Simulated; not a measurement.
# Charge trapping in a frame of ionic liquid EMIM+ Cl- from 300 K (100 atoms), part 3 of 6

Does an extra electron or hole in a frame of ionic liquid EMIM+ Cl- from 300 K (100 atoms) stay spread out, or do the atoms trap it?

Kohn-Sham DFT, LDA, PAW (set soft_2), plane waves.

The cell: 30 C, 10 N, 55 H and 5 Cl. The network of contacts between molecules at the start is that of the classical potential that made the cell. The Brillouin zone is sampled at Γ only, in a cell whose shortest periodic width is 10 Å. The liquid is relaxed first.

So far. Step 2 (Single point at the start): The r.m.s. force at the start is 1.0 eV/Å. Step 3 (Relaxation): The relaxation converged after 45 steps, 6.04 eV below its start, with a largest force component of 0.047 eV/Å.

**4. Single point at the relaxed geometry**

One more single point at the end of the walk gives the fuller output and checks the residual forces.

The input, input.yaml:

```yaml
crystal:
  lattice:
    - [10.09864, 0.0, 0.0]
    - [0.0, 10.09864, 0.0]
    - [0.0, 0.0, 10.09864]
  atoms:
    - { symbol: C, position: [0.71801, 0.68772, 0.02995] }
    - { symbol: C, position: [0.70959, 0.77911, 0.14702] }
    - { symbol: "N", position: [0.61004, 0.88163, 0.13168] }
    - { symbol: C, position: [0.62237, 0.9913, 0.05311] }
    - { symbol: C, position: [0.5073, 0.06108, 0.06439] }
    - { symbol: "N", position: [0.42805, 0.99166, 0.15004] }
    [... 88 atom lines left out ...]
    - { symbol: H, position: [0.87506, 0.93083, 0.77034] }
    - { symbol: Cl, position: [0.95203, 0.96072, 0.97511] }
    - { symbol: Cl, position: [0.85854, 0.53575, 0.31346] }
    - { symbol: Cl, position: [0.53505, 0.35361, 0.88182] }
    - { symbol: Cl, position: [0.38102, 0.7577, 0.46436] }
    - { symbol: Cl, position: [0.1771, 0.22788, 0.47591] }
kpoints:
  mp_grid: { grid: [1, 1, 1] }
hamiltonian:
  xc: lda
scf:
  occupations: { method: fermi_dirac, width: 0.05 }
output:
  forces: true
  stress: true
  populations: true
  dos:
    method: { smearing: { sigma: 0.1 } }
    de: 0.1
    projected: { site_lists: { C: [C], Cl: [Cl], H: [H], "N": ["N"] } }
  eigenvalues: true
  write_density: true
  write_potential: true
  volumetric_format: npy
  elf: true
```

On the command line:

```bash
dft run input.yaml --threads 4 --pin off --max-ram 8192MiB --backend cpu --events-out ev --progress --plain --runs-dir out
```

Numbers of over 12 decimals in the logs are rounded to 6 here.

Output:

```text
[...]
Crystal: 100 atoms, lattice volume = 1029.885 Å³
Basis set: ecut = 420 eV, 20005 PW (Γ)
Bands: 230, of which v1, the nominal top of the filled ones, is band 130 counted from 1 (129 counted from 0)
Symmetry: 1 space group operations
[...]
k-points: 1
[...]
SCF iter   1: F=—  HF=-17121.348295 eV  |F-HF|=—  |Δ(HF+E_count)|=         —  Δρ=1.02e-2  dr2=7.71e-1  ethr=1.77e-3  ⟨swp⟩=6.0  Hψ=1060  notcnv=0  defer=27
[...]
SCF iter  10: F=-17121.098970 eV  HF=-17121.098970 eV  |F-HF|=6.52e-9  |Δ(HF+E_count)|=   2.99e-8  Δρ=6.92e-7  dr2=6.52e-9  ethr=3.85e-11  ⟨swp⟩=17.0  Hψ=1981  notcnv=0
SCF 1 converged in 10 iterations: F = -17121.098970 eV  dr2 = 6.52e-9
[...]
SCF converged after 10 iterations
Free energy (F): -17121.098970 eV
[...]
Internal energy: -17121.098970 eV  (E = F + TS)
E sigma→0 (E₀):  -17121.098970 eV
Fermi energy:    1.863603 eV
[...]
--- Forces (eV/Å), atoms counted from 1 ---
  atom   1  C      0.00217221    -0.00525274     0.01148699
  atom   2  C      0.00543249     0.00239240     0.00227982
  atom   3  N      0.00668816    -0.00983325     0.00225691
  atom   4  C      0.00658344    -0.00288107     0.00392424
  atom   5  C      0.00686849    -0.00344435    -0.00729880
  atom   6  N     -0.00204234    -0.00157381     0.00648702
  atom   7  C     -0.00602723    -0.00639659    -0.00194527
  atom   8  C      0.00319258    -0.00004305    -0.01340046
  atom   9  H     -0.00063715    -0.00299527    -0.00399043
  atom  10  H      0.00164128     0.00290257    -0.00291980
  atom  11  H      0.00406869    -0.00119533     0.00007538
  atom  12  H      0.00003546     0.00333529    -0.00276049
  atom  13  H     -0.00395306    -0.00039290     0.00230855
  atom  14  H     -0.00681855     0.00695364     0.00083325
[...]
atom  99  Cl    -0.00329170    -0.00536233     0.00732274
  atom 100  Cl     0.01048343    -0.00877911     0.00614368
  max |Σ_I F_I| component: 3.10e-5 eV/Å
--- Stress (GPa, compression-positive) ---
       -0.770126      -0.027161       0.153243
       -0.027161      -0.527897      -0.190650
        0.153243      -0.190650      -0.723427
  P = ⅓ Tr σ = -0.6738 GPa (-6.738 kbar)
--- Band table (eV) ---
[...]
--- Löwdin populations: 100 sites ---
  site symbol       q [e]
     0      C      4.4837
     1      C      4.1862
     2      N      4.9364
[...]
99     Cl      7.6691
  spilling = 0.011223 (of n_electrons = 260.000000)
```

It took 8.3 s on 4 threads of Arm Neoverse V2, shared host; peak memory 0.96 GiB; 31 s of CPU time.

The run gave:

| Item | Value |
| --- | --- |
| free energy | -17121.0990 eV |
| free energy per atom | -171.2110 eV/atom |
| SCF cycles | 10 |
| pressure | -0.6738 GPa |
| r.m.s. force component | 0.01058 eV/Å |
| longest force | 0.05669 eV/Å |
| Fermi energy | 1.864 eV |
| gap (highest filled to lowest empty level) | 3.345 eV |
| spilling of the projection | 0.01122 |

Löwdin charges by element (they lack the spilled electrons, 0.029 e an atom on average):

```tsv
element	coordination	atoms	mean charge (e)	spread	least	most
C	all	30	-0.200	0.180	-0.489	0.0455
Cl	all	5	-0.683	0.0103	-0.699	-0.669
H	all	55	0.212	0.018	0.173	0.249
N	all	10	0.0695	0.0098	0.0534	0.0932
```

States in the cell by windows of 1 eV, zero at the Fermi level; the larger projections on atomic orbitals stand beside the total:

```tsv
from (eV)	to (eV)	total	C p	H s	N p	Cl p	C s
-18	-17	0.0	0.0	0.0	0.0	0.0	0.0
-17	-16	10.0	1.1	1.3	2.6	0.0	4.5
-16	-15	10.0	0.4	1.3	3.2	0.0	5.0
-15	-14	11.9	1.0	2.3	2.0	0.0	4.2
-14	-13	8.4	0.2	0.4	0.2	0.0	0.3
-13	-12	13.4	3.4	2.0	4.2	0.0	3.2
-12	-11	16.4	5.9	3.1	2.6	0.0	3.8
-11	-10	3.8	1.7	1.0	0.5	0.0	0.5
-10	-9	11.9	5.4	2.1	3.0	0.0	1.1
-9	-8	19.3	9.4	3.3	5.4	0.1	0.8
-8	-7	34.3	18.6	8.3	5.4	0.3	1.0
-7	-6	18.8	11.7	5.1	1.5	0.1	0.1
-6	-5	22.2	13.7	6.9	1.0	0.2	0.1
-5	-4	10.7	5.4	4.2	0.8	0.2	0.0
-4	-3	15.5	8.7	1.4	4.8	0.4	0.1
-3	-2	23.3	4.2	0.2	0.3	18.1	0.3
-2	-1	10.2	0.6	0.1	0.1	9.2	0.1
-1	1	0.0	0.0	0.0	0.0	0.0	0.0
1	2	4.7	2.5	0.3	1.5	0.0	0.0
2	3	15.7	9.3	1.3	2.8	0.1	0.4
3	4	12.3	2.6	3.1	0.4	0.1	1.2
4	5	20.8	3.7	5.2	0.4	0.2	1.9
```

Between -24 and -18 eV lie 20 more states.

The levels nearest the highest filled one (over half full), pooled over k-points and spins:

```tsv
level less the highest filled one (eV)	occupation
-0.393	2
-0.388	2
-0.262	2
-0.153	2
-0.0859	2
0	2
3.35	0
3.47	0
3.67	0
3.75	0
3.86	0
4.09	0
```

Electrostatic potential energy in the ac plane at fractional y = 0.234, with atoms of H and C and N and Cl within 0.2 Å of it. With pseudopotentials it is smooth inside the atoms' cores, unlike the true potential.

Ten even steps from '_' (-51 eV) to '@' (7 eV), each cell a mean:
```
**@@@@@@@@@@@@@@@@@@@@@@@@@@@@@@@@@@@@@@@@@@@@@@@@@@**::
%%@@@@@@@@%%%%@@@@@@@@@@@@@@@@@@@@@@@@@@@@@@@@@@@@@@%%##
%%@@@@@@%%****%%@@@@@@@@@@@@@@@@@@@@@@@@@@@@@@@@@@@@%%%%
@@@@@@%%##----**%%@@@@@@@@@@@@@@@@@@@@@@@@@@@@@@@@@@@@%%
@@@@@@%%%%**++##@@@@@@@@@@@@@@@@@@@@@@@@@@@@@@@@@@@@@@@@
@@@@@@@@@@%%%%@@@@@@@@@@@@@@@@@@@@@@@@@@@@@@@@@@@@@@@@@@
@@@@@@@@@@@@@@@@@@@@@@@@@@@@@@@@@@@@@@%%##%%@@@@@@@@@@@@
@@@@@@@@@@@@@@@@@@@@@@@@@@@@@@@@@@@@@@**::##@@@@@@@@@@@@
@@@@@@@@@@@@@@@@@@@@@@@@##++##@@@@@@@@##++**%%@@@@@@@@@@
@@@@@@@@@@@@@@@@@@@@@@@@**..++%%@@@@%%==____++%%%%@@@@@@
@@@@@@%%****##@@@@@@@@@@%%****%%%%##**--____======######
@@@@%%++..__--##@@@@@@@@%%**++##**....======--____--++++
@@@@%%--____..**@@@@@@%%########++____==####++____++%%%%
@@@@@@**::..==%%@@@@@@##==##%%%%##==--==**##==--++%%@@@@
@@@@@@@@%%##%%@@@@@@@@@@%%@@@@@@%%**..__::--____==%%@@@@
%%@@@@@@@@@@@@@@@@@@@@@@@@@@@@@@%%**____..--____==##%%%%
**%%@@@@@@@@@@@@@@@@@@@@@@@@@@@@%%**++==**##++++==::==##
%%@@@@@@@@@@@@@@@@@@@@@@@@@@@@@@%%==++%%%%@@%%##..__..**
@@@@@@@@@@@@@@@@@@@@@@@@@@@@@@@@@@%%%%@@@@@@@@%%==..--%%
@@@@@@@@@@@@@@@@@@@@@@@@@@@@@@@@@@@@@@@@@@@@@@@@%%%%%%@@
@@@@@@@@@@@@@@@@@@@@@@@@@@@@@@@@@@@@@@@@@@@@@@@@@@@@@@@@
@@@@@@@@@@@@@@@@@@@@@@@@@@@@@@@@@@@@@@@@@@@@@@@@@@@@@@@@
@@@@@@@@@@@@@@@@@@@@@@@@@@@@@@@@@@@@@@@@@@@@@@@@@@@@@@@@
##@@@@@@@@@@@@@@@@@@@@@@@@@@@@@@@@@@@@@@@@@@@@@@@@@@##==
```
Columns run along a (10.1 Å; values clipped at the 3rd and 97th percentile), rows up along c (10.1 Å). Atoms in or near the plane, at fractional coordinates: H at (0.97, 0.98), C at (0.74, 0.57), C at (0.85, 0.50), N at (0.81, 0.37), C at (0.90, 0.26), C at (0.68, 0.36), H at (0.47, 0.60), H at (0.72, 0.67), Cl at (0.18, 0.48).

Valence density in the ac plane at fractional y = 0.234, with atoms of H and C and N and Cl within 0.2 Å of it. It is the smooth field of the valence electrons, not physical close to the nuclei.

Ten even steps from '_' (0.0 e/Å³) to '@' (3.4 e/Å³), each cell a mean:
```
::__________________________________________________::==
..________....______________________________________..::
..______..::::..____________________________________....
______..::====::________________________________________
________..----::________________________________________
__________....__________________________________________
________________________________________________________
______________________________________..--..____________
________________________......________::==--..__________
________________________::==--..____..--++==::..________
______..::--::..________..----....::--==++**++==--::::..
____..--==--==::________..::::::--##%%**====++++++==--::
____..==--..==::______..::::::::==%%@@++::..--++==--..__
____..--======..______..::....__..++**==::::++**==..____
______..::::..____________________::++++++**@@@@++..____
__________________________________::==++++**@@@@++::....
::________________________________::==--::::--======----
..________________________________::::..______::==++++--
______________________________________________..--==--..
________________________________________________......__
________________________________________________________
________________________________________________________
________________________________________________________
..__________________________________________________....
```
Columns run along a (10.1 Å), rows up along c (10.1 Å). Atoms in or near the plane, at fractional coordinates: H at (0.97, 0.98), C at (0.74, 0.57), C at (0.85, 0.50), N at (0.81, 0.37), C at (0.90, 0.26), C at (0.68, 0.36), H at (0.47, 0.60), H at (0.72, 0.67), Cl at (0.18, 0.48).

Between filled and empty levels lie 3.35 eV (at Γ alone); a local or semilocal functional tends to put such gaps too low. In a disordered cell it changes from sample to sample and from frame to frame. Mean Löwdin charges: C -0.20, Cl -0.68, H +0.21, N +0.07 e (they miss 1.1 % of the electrons, so they add up to more than the cell's charge). The largest share in the top eV of filled states is Cl p (92 % of the projected weight), and in the lowest eV of empty states C p (62 % of the projected weight).

**5. An extra electron, atoms held**

The electron count changes by one with the atoms held: a vertical process, on a uniform background, with spin and a narrow Fermi–Dirac smearing. Its energy against the neutral cell hangs on the program's zero of potential.

The input, input.yaml:

```yaml
crystal:
  lattice:
    - [10.09864, 0.0, 0.0]
    - [0.0, 10.09864, 0.0]
    - [0.0, 0.0, 10.09864]
  atoms:
    [... the 100 atom lines of step 4 ...]
total_charge: -1
kpoints:
  mp_grid: { grid: [1, 1, 1] }
hamiltonian:
  xc: lda
scf:
  occupations: { method: fermi_dirac, width: 0.01 }
  lower_state_search: "off"
output:
  forces: true
  stress: true
  populations: true
  dos:
    method: { smearing: { sigma: 0.08 } }
    de: 0.1
    projected: { site_lists: { C: [C], Cl: [Cl], H: [H], "N": ["N"] } }
  eigenvalues: true
  write_density: true
  write_potential: true
  volumetric_format: npy
magnetization:
  spin_polarized: true
  initial_magnetization: 1
```

Output:

```text
[...]
Crystal: 100 atoms, lattice volume = 1029.885 Å³
Basis set: ecut = 420 eV, 20005 PW (Γ)
Bands: 231, of which v1, the nominal top of the filled ones, is band 131 counted from 1 (130 counted from 0)
Symmetry: 1 space group operations
[...]
k-points: 1
[...]
Starting moments: Σ|m| = 1 μB on 100 of 100 sites
[...]
SCF iter   1: F=—  HF=-17166.276714 eV  |F-HF|=—  |Δ(HF+E_count)|=         —  Δρ=5.56e-2 (↑5.54e-2 ↓5.56e-2)  dr2=1.35e2  dr2_m=5.38e-2  M=1.000 μB ∫|m|=1.011 μB  β_m=1.00  ethr=3.10e-3  ⟨swp⟩=6.0  Hψ=2114  notcnv=0  defer=12
[...]
spin=Collinear: Resta preconditioning applied to the charge; magnetization (m = ρ↑ − ρ↓) channel mixes plain (no charge-response kernel on spin).
SCF iter   2: F=—  HF=-17134.624912 eV  |F-HF|=—  |Δ(HF+E_count)|=         —  Δρ=3.42e-2 (↑3.42e-2 ↓3.40e-2)  dr2=4.55e1  dr2_m=4.11e-2  M=0.990 μB ∫|m|=1.054 μB  β_m=0.30  ethr=3.10e-3  ⟨swp⟩=2.5  Hψ=794  notcnv=0  defer=186
[...]
SCF iter  14: F=—  HF=-17117.457315 eV  |F-HF|=—  |Δ(HF+E_count)|=   3.87e-5  Δρ=1.41e-4 (↑1.41e-4 ↓1.25e-4)  dr2=1.24e-3  dr2_m=6.32e-5  M=1.000 μB ∫|m|=1.060 μB  β_m=0.30  ethr=4.18e-6  ⟨swp⟩=1.0  Hψ=282  notcnv=0  defer=180
[...]
spin-set hold released at iteration 14 (site moments contracting): the magnetisation degrees of freedom join the quasi-Newton model from the next iteration; the mixer history was flushed
SCF iter  15: F=—  HF=-17117.457767 eV  |F-HF|=—  |Δ(HF+E_count)|=   4.51e-4  Δρ=6.57e-4 (↑6.57e-4 ↓8.24e-5)  dr2=1.25e-2  dr2_m=1.19e-3  M=1.000 μB ∫|m|=1.062 μB  β_m=0.19  ethr=4.73e-7  ⟨swp⟩=2.0  Hψ=411  notcnv=0  defer=180  recentre
SCF iter  16: F=—  HF=-17117.457344 eV  |F-HF|=—  |Δ(HF+E_count)|=   4.22e-4  Δρ=1.16e-4 (↑1.16e-4 ↓9.58e-5)  dr2=9.04e-5  dr2_m=9.64e-5  M=1.000 μB ∫|m|=1.061 μB  β_m=0.40  ethr=4.73e-7  ⟨swp⟩=2.0  Hψ=285  notcnv=0  defer=180
[...]
SCF iter  25: F=-17117.458421 eV  HF=-17117.458421 eV  |F-HF|=5.99e-9  |Δ(HF+E_count)|=  6.95e-10  Δρ=4.58e-7 (↑4.58e-7 ↓9.17e-8)  dr2=7.37e-9  dr2_m=5.57e-10  M=1.000 μB ∫|m|=1.063 μB  β_m=0.46  ethr=3.53e-12  ⟨swp⟩=6.0  Hψ=1786  notcnv=0
SCF iter  26: F=-17117.458421 eV  HF=-17117.458421 eV  |F-HF|=1.24e-9  |Δ(HF+E_count)|=  3.64e-11  Δρ=2.14e-7 (↑2.14e-7 ↓5.88e-8)  dr2=1.59e-9  dr2_m=1.17e-10  M=1.000 μB ∫|m|=1.063 μB  ethr=2.82e-12  ⟨swp⟩=5.0  Hψ=1609  notcnv=0
SCF 1 converged in 26 iterations: F = -17117.458421 eV  dr2 = 1.59e-9
[...]
SCF converged after 26 iterations
Magnetization: 1.0000 μB (131.0000 up, 130.0000 down)
Absolute magnetization: 1.0641 μB (∫|ρ↑−ρ↓|, with the PAW one-centre terms)
[...]
Per-site moments (μB) at R_I (Å): [(0.0010397, 0.455134), (-0.000297583, 0.454812), (0.018009, 0.548758), (-0.000637205, 0.453075), (0.000161513, [...]
Free energy (F): -17117.458421 eV
[...]
Internal energy: -17117.446013 eV  (E = F + TS)
E sigma→0 (E₀):  -17117.452217 eV
Entropy (-TS):   -0.012408 eV (-0.124 meV/atom)
Fermi energy:    3.719541 eV
[...]
Σ components = -17117.458421   (vs F -17117.458421, Δ=0.00e0)
--- Forces (eV/Å), atoms counted from 1 ---
  atom   1  C      0.01800602    -0.01810174     0.03393041
  atom   2  C     -0.09644309     0.09604128    -0.02775036
  atom   3  N      0.46909779    -0.06655025    -0.24309651
  atom   4  C      0.00024752     0.00340175     0.01433217
[...]
atom 100  Cl     0.07463129    -0.05246410    -0.04580436
  max |Σ_I F_I| component: 1.85e-5 eV/Å
--- Stress (GPa, compression-positive) ---
       -0.547551      -0.084535       0.125327
       -0.084535      -0.574204      -0.237804
        0.125327      -0.237804      -0.484614
  P = ⅓ Tr σ = -0.5355 GPa (-5.355 kbar)
--- Band table (eV) ---
[...]
--- Löwdin populations: 100 sites ---
  site symbol       q [e]    m [muB]
     0      C      4.4898     0.0040
     1      C      4.1887    -0.0005
     2      N      4.9493     0.0277
[...]
99     Cl      7.6776     0.0008
  spilling = 0.011380 (of n_electrons = 261.000000)
```

It took 30 s on 4 threads; peak memory 1.5 GiB.

An extra electron, atoms held: the energy stands 3.64 eV above that of the reference, with a moment of 1.00 μB.

The levels nearest the highest filled one (over half full), pooled over k-points and spins:

```tsv
level less the highest filled one (eV)	occupation
-3.69	1
-3.59	1
-3.58	1
0	0.688
0.0159	0.312
0.124	0
0.141	0
0.255	0
```

Spin density in the ac plane at fractional y = 0.234, with atoms of H and C and N and Cl within 0.2 Å of it.

Values in units of 1e-2 e/Å³, 13 rows by 16 columns, each cell a mean:
```
 0.0  0.0  0.0  0.0  0.0  0.0  0.0  0.0  0.0  0.0  0.0  0.0  0.0  0.1  0.1  0.1
 0.0  0.1  0.0  0.0  0.0  0.0  0.0  0.0  0.0  0.0  0.0  0.0  0.1  0.1  0.3  0.2
 0.2  0.6  0.2  0.0  0.0  0.0  0.0  0.0  0.0  0.0  0.0  0.0  0.1  0.1  0.1  0.0
 0.0  0.1  0.0  0.0  0.0  0.0  0.0  0.0  0.0  0.0  0.0  0.0  0.0  0.0  0.0  0.0
 0.0  0.0  0.0  0.0  0.0  0.0  0.0  0.0  0.0  0.0  0.0  0.0  0.0  0.0  0.0  0.0
 0.0  0.0  0.0  0.0  0.0  0.0  0.0  0.1  0.0  0.2  0.2  0.0  0.1  0.0  0.0  0.0
 0.0  0.0  0.1  0.1  0.0  0.0  0.0  0.0  0.1  2.2  4.0  0.0  0.0 -0.1  0.0  0.0
 0.0  0.0  0.0  0.0  0.0  0.0  0.1  0.0  0.0  0.3  0.7  0.3  0.0  0.5  0.0  0.0
 0.0  0.0  0.0  0.0  0.0  0.0  0.1  0.0  0.0  0.1  1.4  1.0  0.0  0.6  0.1  0.0
 0.0  0.0  0.0  0.0  0.0  0.0  0.0  0.0  0.1  0.0  0.0  0.0  0.0  0.0  0.0  0.0
 0.0  0.0  0.0  0.0  0.0  0.0  0.0  0.0  0.0  0.0  0.0  0.0  0.0  0.0  0.0  0.0
 0.0  0.0  0.0  0.0  0.0  0.0  0.0  0.0  0.0  0.0  0.0  0.0  0.0  0.0  0.0  0.0
 0.0  0.0  0.0  0.1  0.1  0.1  0.0  0.0  0.0  0.0  0.0  0.0  0.0  0.0  0.0  0.0
```
Columns run along a (10.1 Å), rows up along c (10.1 Å). Atoms in or near the plane, at fractional coordinates: H at (0.97, 0.98), C at (0.74, 0.57), C at (0.85, 0.50), N at (0.81, 0.37), C at (0.90, 0.26), C at (0.68, 0.36), H at (0.47, 0.60), H at (0.72, 0.67), Cl at (0.18, 0.48).

[end of part 3 of 6]

[Logs are printed without paths, hosts, clocks, repeated set-up lines and the standing remarks that a program may print on its own settings, such as how far it seeks lower states.]

[Hosts, paths, dates, database ids (printed as entryN), source tags and the programs' standing remarks are cut or masked in the printed files.]
